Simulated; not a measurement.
# Collinear magnetic orders of 2 ML Cr on Ir(111), hcp site, 3 substrate layers

Aim: find out whether 2 ML Cr on Ir(111), hcp site, 3 substrate layers carries moments, and which collinear order costs least.

Calculated with an electronic-structure code; PBE; plane-wave spin-polarised DFT, collinear, default PAW files, relaxation of atoms.

Most raw output is cut from this account.

## (1) Set-up

The cell holds 5 atoms: 3 Ir and 2 Cr. Its edges and angles: a = 2.709 Å, b = 2.709 Å, c = 22.571 Å, α = 90.0°, β = 90.0°, γ = 120.0°. pseudomorphic film on the measured substrate lattice, hard-sphere layer spacings, unrelaxed, 14 A of vacuum. Vacuum lies along c.

## (2) A first, coarse relaxation

The free atoms are relaxed at fixed cell.

File input.yaml:

```yaml
crystal:
  lattice:
    - [2.709068, 0.0, 0.0]
    - [-1.354534, 2.346121, 0.0]
    - [0.0, 0.0, 22.570529]
  atoms:
    - { symbol: Ir, position: [0.0, 0.0, 0.310139] }
    - { symbol: Ir, position: [0.666667, 0.333333, 0.40814] }
    - { symbol: Ir, position: [0.333333, 0.666667, 0.506142] }
    - { symbol: Cr, position: [0.666667, 0.333333, 0.60007], spin: 2.5 }
    - { symbol: Cr, position: [0.333333, 0.666667, 0.689861], spin: 2.5 }
magnetization:
  spin_polarized: true
kpoints:
  mp_grid: { grid: [10, 10, 1] }
hamiltonian:
  xc: pbe
scf:
  occupations: { method: fermi_dirac, width: 0.1 }
  lower_state_search: "off"
relax:
  adjacent_minimum: "off"
  f_tol: 0.05
  max_steps: 40
```

Started as:

```
$ dft run input.yaml --threads 4 --pin off --max-ram 8192MiB --backend cpu --events-out ev --progress --plain --runs-dir out
```

The job ended after 27 s (4 threads of Arm Neoverse V2, shared host; peak memory 0.53 GiB).

Relaxation path:

```
step  energy less that of the first step (eV)  largest force component (eV/Å)
   1                                   0.0000                          1.0921
   2                                  -0.0559                          0.3647
   3                                  -0.0686                          0.2492
   4                                  -0.0723                          0.0527
   5                                  -0.0728                          0.0127
```

The run keeps the 6 symmetry operations that it works with, so distortions that break them were not tested.

The atoms that moved most (Å):

```
atom     dx     dy      dz  length
 Cr5  0.000  0.000  -0.116   0.116
 Ir3  0.000  0.000   0.078   0.078
 Cr4  0.000  0.000   0.020   0.020
 Ir1  0.000  0.000   0.016   0.016
```

The relaxed structure:

```cif
data_structure
_symmetry_space_group_name_H-M 'P 1'
_symmetry_Int_Tables_number 1
_cell_length_a 2.7091
_cell_length_b 2.7091
_cell_length_c 22.5705
_cell_angle_alpha 90.000
_cell_angle_beta 90.000
_cell_angle_gamma 120.000
_cell_volume 143.45
loop_
_atom_site_label
_atom_site_type_symbol
_atom_site_fract_x
_atom_site_fract_y
_atom_site_fract_z
_atom_site_occupancy
Ir1 Ir 0.00000 0.00000 0.31085 1
Ir2 Ir 0.66667 0.33333 0.40821 1
Ir3 Ir 0.33333 0.66667 0.50961 1
Cr4 Cr 0.66667 0.33333 0.60095 1
Cr5 Cr 0.33333 0.66667 0.68473 1
```

The relaxation ends 15 meV an atom lower, with a largest force component of 0.013 eV/Å.

## (3) Relaxing the structure

The relaxation goes on from the geometry reached so far.

File input.yaml:

```yaml
crystal:
  lattice:
    - [2.70906759, 0.0, 0.0]
    - [-1.3545338, 2.34612135, 0.0]
    - [0.0, 0.0, 22.570529]
  atoms:
    - { symbol: Ir, position: [0.0, 0.0, 0.31084655] }
    - { symbol: Ir, position: [0.66666667, 0.33333333, 0.40821415] }
    - { symbol: Ir, position: [0.33333333, 0.66666667, 0.50960716] }
    - { symbol: Cr, position: [0.66666667, 0.33333333, 0.60095256], spin: 2.5 }
    - { symbol: Cr, position: [0.33333333, 0.66666667, 0.68473158], spin: 2.5 }
magnetization:
  spin_polarized: true
kpoints:
  mp_grid: { grid: [16, 16, 1] }
hamiltonian:
  xc: pbe
scf:
  occupations: { method: fermi_dirac, width: 0.1 }
  lower_state_search: "off"
relax:
  adjacent_minimum: "off"
  f_tol: 0.01
  max_steps: 60
```

Wall time 32 s (4 threads); peak memory 0.65 GiB; 2.1 min of CPU time.

Hardly anything moved in the relaxation; the energy changed by under 0.2 meV an atom.

## (4) Run 1 (ferro ++)

The first start has every moment pointing the same way.

File input.yaml:

```yaml
crystal:
  lattice:
    - [2.70906759, 0.0, 0.0]
    - [-1.3545338, 2.34612135, 0.0]
    - [0.0, 0.0, 22.570529]
  atoms:
    - { symbol: Ir, position: [0.0, 0.0, 0.31083417] }
    - { symbol: Ir, position: [0.66666667, 0.33333333, 0.40831713] }
    - { symbol: Ir, position: [0.33333333, 0.66666667, 0.50957] }
    - { symbol: Cr, position: [0.66666667, 0.33333333, 0.60096731], spin: 2.5 }
    - { symbol: Cr, position: [0.33333333, 0.66666667, 0.68466338], spin: 2.5 }
magnetization:
  spin_polarized: true
kpoints:
  mp_grid: { grid: [16, 16, 1] }
hamiltonian:
  xc: pbe
scf:
  occupations: { method: fermi_dirac, width: 0.1 }
checkpoint:
  write: ground.run
  compress: false
  write_wavefunctions: false
  write_every: 100000
```

Run time: 36 s. Hardware: 4 threads; peak memory 0.66 GiB.

Site moment by atom:

```
atom  site moment (μB)
 Ir1             -0.02
 Ir2              0.01
 Ir3              0.05
 Cr4              0.01
 Cr5              1.85
```

The run ends ferromagnetic, with moments up to 1.85 μB; some typed moments fell under 0.15 μB.

## (5) Run 2 (antiferro +−)

Now an order with opposed moments, at the same cutoff and smearing.

input.yaml, the sections that differ from step 4:

```yaml
crystal:
  lattice:
    - [2.70906759, 0.0, 0.0]
    - [-1.3545338, 2.34612135, 0.0]
    - [0.0, 0.0, 22.570529]
  atoms:
    - { symbol: Ir, position: [0.0, 0.0, 0.31083417] }
    - { symbol: Ir, position: [0.66666667, 0.33333333, 0.40831713] }
    - { symbol: Ir, position: [0.33333333, 0.66666667, 0.50957] }
    - { symbol: Cr, position: [0.66666667, 0.33333333, 0.60096731], spin: 2.5 }
    - { symbol: Cr, position: [0.33333333, 0.66666667, 0.68466338], spin: -2.5 }
output:
  write_density: true
  write_potential: true
  elf: true
  volumetric_format: npy
# magnetization, kpoints, hamiltonian, scf, checkpoint: as in step 4
```

Elapsed: 41 s, on 4 threads; peak memory 0.78 GiB.

Site moment by atom:

```
atom  site moment (μB)
 Ir1              0.02
 Ir2             -0.01
 Ir3             -0.05
 Cr4             -0.01
 Cr5             -1.85
```

The run ends ferromagnetic, with moments up to 1.85 μB; some typed moments fell under 0.15 μB.

Spin density in the ca plane at fractional y = 0.333, with atoms of Ir and Cr within 0.2 Å of it.

Ten even steps from '0' (-0.20 e/Å³) to '9' (0.02 e/Å³), each cell a mean:
```
88888888888888888888888997998765678888888888
88888888888888888888888898988876678888888888
88888888888888888888888788879987678888888888
88888888888888888888888997998876678888888888
88888888888888888888888997997654578888888888
88888899998888888888888888886312478888888888
88888999998888888888888888886201478888888888
88888898998888888888888888887433578888888888
```
Columns run along c (16.0 Å, from fractional 0.20 to 0.91 of the cell), rows up along a (2.7 Å). Atoms in or near the plane, at fractional coordinates: Ir at (0.41, 0.67), Cr at (0.60, 0.67).

Valence density in the ca plane at fractional y = 0.333, with atoms of Ir and Cr within 0.2 Å of it. It is the smooth field of the valence electrons, not physical close to the nuclei.

Values in e/Å³, 5 rows by 16 columns, each cell a mean:
```
 0  0  1  0  3  3  0  1  1  4  0  0  0  0  0  0
 0  0  0  0  6  5  0  0  3 12  0  0  0  0  0  0
 0  0  1  0  3  3  0  1  1  4  0  0  0  0  0  0
 0  0  1  1  1  1  1  1  0  0  0  1  0  0  0  0
 0  0  1  1  1  1  1  1  0  0  0  1  0  0  0  0
```
Columns run along c (16.0 Å, from fractional 0.20 to 0.91 of the cell), rows up along a (2.7 Å). Atoms in or near the plane, at fractional coordinates: Ir at (0.41, 0.67), Cr at (0.60, 0.67).

ELF in the ca plane at fractional y = 0.333, with atoms of Ir and Cr within 0.2 Å of it. It is the smooth field of the valence electrons, not physical close to the nuclei.

Values, 5 rows by 16 columns, each cell a mean:
```
0.07 0.25 0.31 0.29 0.52 0.47 0.29 0.30 0.30 0.52 0.30 0.27 0.30 0.10 0.01 0.00
0.07 0.25 0.32 0.29 0.53 0.51 0.28 0.31 0.40 0.81 0.38 0.47 0.38 0.11 0.01 0.00
0.07 0.25 0.30 0.29 0.51 0.46 0.29 0.31 0.29 0.50 0.29 0.26 0.29 0.10 0.01 0.00
0.07 0.23 0.38 0.30 0.30 0.30 0.30 0.38 0.29 0.25 0.24 0.22 0.19 0.08 0.01 0.00
0.07 0.23 0.39 0.31 0.30 0.30 0.30 0.37 0.29 0.24 0.23 0.21 0.19 0.08 0.01 0.00
```
Columns run along c (16.0 Å, from fractional 0.20 to 0.91 of the cell), rows up along a (2.7 Å). Atoms in or near the plane, at fractional coordinates: Ir at (0.41, 0.67), Cr at (0.60, 0.67).

## (6) Start 3: antiferro q=(0,1/2,0) +−+−

Wavevectors q are in fractions of the reciprocal vectors of the first cell as typed.

This order needs a doubled cell of 10 atoms.

File input.yaml:

```yaml
crystal:
  lattice:
    - [2.70906759, 0.0, 0.0]
    - [-2.7090676, 4.6922427, 0.0]
    - [0.0, 0.0, 22.570529]
  atoms:
    - { symbol: Ir, position: [0.0, 0.0, 0.31083417] }
    - { symbol: Ir, position: [0.0, 0.5, 0.31083417] }
    - { symbol: Ir, position: [0.66666667, 0.166666665, 0.40831713] }
    - { symbol: Ir, position: [0.66666667, 0.666666665, 0.40831713] }
    - { symbol: Ir, position: [0.33333333, 0.333333335, 0.50957] }
    - { symbol: Ir, position: [0.33333333, 0.833333335, 0.50957] }
    - { symbol: Cr, position: [0.66666667, 0.166666665, 0.60096731], spin: 2.5 }
    - { symbol: Cr, position: [0.66666667, 0.666666665, 0.60096731], spin: -2.5 }
    - { symbol: Cr, position: [0.33333333, 0.333333335, 0.68466338], spin: 2.5 }
    - { symbol: Cr, position: [0.33333333, 0.833333335, 0.68466338], spin: -2.5 }
magnetization:
  spin_polarized: true
kpoints:
  mp_grid: { grid: [16, 8, 1] }
hamiltonian:
  xc: pbe
scf:
  occupations: { method: fermi_dirac, width: 0.1 }
checkpoint:
  write: ground.run
  compress: false
  write_wavefunctions: false
  write_every: 100000
```

Run time: 4.8 min. Hardware: 4 threads; peak memory 5.9 GiB.

The run was cut off at its time limit.

## (7) Order 4, typed as antiferro q=(0,1/2,0) +−−+

The cell is doubled to 10 atoms to hold this order.

input.yaml: that of step 6 with these lines changed.

```diff
@@ -14,4 +14,4 @@
     - { symbol: Cr, position: [0.66666667, 0.666666665, 0.60096731], spin: -2.5 }
-    - { symbol: Cr, position: [0.33333333, 0.333333335, 0.68466338], spin: 2.5 }
-    - { symbol: Cr, position: [0.33333333, 0.833333335, 0.68466338], spin: -2.5 }
+    - { symbol: Cr, position: [0.33333333, 0.333333335, 0.68466338], spin: -2.5 }
+    - { symbol: Cr, position: [0.33333333, 0.833333335, 0.68466338], spin: 2.5 }
 magnetization:
```

Elapsed: 4.8 min, on 4 threads; peak memory 5.9 GiB.

The run was cut off at its time limit.

## (8) Ranking

Lowest of the starts tried; no proof of the ground state; magnetic atoms are those with over 0.25 μB in the lowest state with moments; «order kept» is no where a typed moment turned over or fell under 0.15 μB. Ranking, by row:

```
 typed order    final state  order kept  energy over the lowest (meV an atom)  energy (meV a magnetic atom)  largest moment (μB)  net moment (μB a cell)  atoms
    ferro ++  ferromagnetic          no                                     0                             0                1.845                   2.291      5
antiferro +-  ferromagnetic          no                                     0                             0                1.845                  -2.292      5
```

## (9) Summary of results

```yaml
lowest_of_the_finished_runs: ferromagnetic (typed ferro ++)
largest_site_moment_in_that_state: 1.85 μB
net_moment_a_cell_in_that_state: 2.29 μB
```

What this shows: Of the runs that finished, the ferromagnetic state from the start «ferro ++» lies lowest, with moments up to 1.85 μB. The ranking misses a lower state: the start «antiferro q=(0,1/2,0) +−−+» had converged 6.6 meV an atom below the lowest ranked state before its run was cut in a later stage. When it was cut no result file was written. A coupling run on the lowest state with moments reads a negative rotation (-11 meV a cell at q = (0.05, 0.27, 0.00) of its cell, a point of a coarse mesh), so another order, collinear or not, may lie lower; for orders in the ranking the self-consistent energies outweigh this reading. Not in the ranking, since the run did not finish: «antiferro q=(0,1/2,0) +−+−» and «antiferro q=(0,1/2,0) +−−+».

**Limits.** Only free energies at a smearing of 0.1 eV are compared; with states at the Fermi level the differences shift at zero width. Only 1 distinct collinear end states were compared; further patterns, canted and longer-period orders are not in the ranking. This is not the lowest state: the start «antiferro q=(0,1/2,0) +−−+» had converged 6.6 meV an atom lower before its run was cut in a later stage, so the results are those of an excited state.

[Logs and program files are shortened in this print: banners, set-up blocks, solver, clock and traceback lines can be left out without a mark of their own.]

[Logs are printed without paths, hosts, clocks, repeated set-up lines and the standing remarks that a program may print on its own settings, such as how far it seeks lower states.]

[Hosts, paths, dates, database ids (printed as entryN), source tags and the programs' standing remarks are cut or masked in the printed files.]

[Where a cell is said to come from a database of computed structures, the database is the Materials Project.]
